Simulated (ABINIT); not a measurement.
# Calculated records

Some values are withheld and marked by numbers in brackets.

```xyz
5
Lattice="4.350 0.000 0.000 0.000 4.350 0.000 0.000 0.000 4.350" Properties=species:S:1:pos:R:3 pbc="T T T" subject="RbSnH3 (Pm-3m): zone-centre phonons" method="DFT PBEsol, scalar-relativistic, plane waves, PseudoDojo stringent norm-conserving pseudopotentials" program="ABINIT 10.8.3" settings_of_one_run="cutoff 45 Ha, 6×6×6 k-mesh, nonlocal form spherical harmonics, Gaussian occupations, smearing width 0.01 Ha, q point (0, 0, 0), tolvrs 1.00e-10" notes="The structure was built from a prototype and need not be the compound’s stable phase. These are harmonic frequencies at zero temperature: anharmonic shifts and linewidths and thermal expansion are left out. In a metal the frequencies hang on the k mesh and the smearing, most of all near Kohn anomalies." space_group_after_relaxation="Pm-3m" volume_per_atom="16.5 Å³" highest_optical_zone_centre_mode_no_lo_to_term="573.7 cm⁻¹" lowest_optical_zone_centre_mode="[1]" imaginary_optical_modes_at_the_zone_centre_no_q_mesh_in_this_session="yes"
Rb    0.000    0.000    0.000
Sn    2.175    2.175    2.175
H     2.175    2.175    0.000
H     2.175    0.000    2.175
H     0.000    2.175    2.175
```

Q: Give the missing entries.

[1] lowest optical zone-centre mode (RbSnH3): -1209 cm⁻¹. At the PBEsol level the optical modes of RbSnH3 (Pm-3m) at the zone centre run from 1209i to 574 cm⁻¹, so the structure is a saddle point, with 3 modes beyond 10i cm⁻¹ there.

Measured cost of this study's runs, whether or not they are used above (ABINIT, PBEsol, RbSnH3, 5 atoms), on shared hosts:

| run | k-mesh | cutoff | hardware | runs | wall time |
| --- | --- | --- | --- | --- | --- |
| single point | 4×4×4 | 45 Ha | 4 MPI ranks of Arm Neoverse V1 | 1 | 34 s |
| relax cell and atoms | 4×4×4 | 44 Ha | 4 MPI ranks of Arm Neoverse V1 | 2 | 39 s to 4.1 min each |
| relax cell and atoms | 6×6×6 | 55 Ha | 4 MPI ranks of Arm Neoverse V1 | 1 | 3.5 min |
| single point | 6×6×6 | 45 Ha | 4 MPI ranks of Arm Neoverse V1 | 1 | 50 s |
| zone-centre linear response | 6×6×6 | 45 Ha | 4 MPI ranks of Arm Neoverse V1 | 1 | 5.7 min |
| zone-centre analysis | 6×6×6 | 45 Ha | 1 thread of Arm Neoverse V1 | 2 | 0.51 to 0.52 s each |

Each time is that of one step. Some steps read the files of earlier runs, which need not all be listed here.

[Host names and launcher messages were left out of these logs when they were recorded.]

[Logs are printed without paths, hosts, clocks, repeated set-up lines and the standing remarks that a program may print on its own settings, such as how far it seeks lower states.]

[Hosts, paths, dates, database ids (printed as entryN), source tags and the programs' standing remarks are cut or masked in the printed files.]
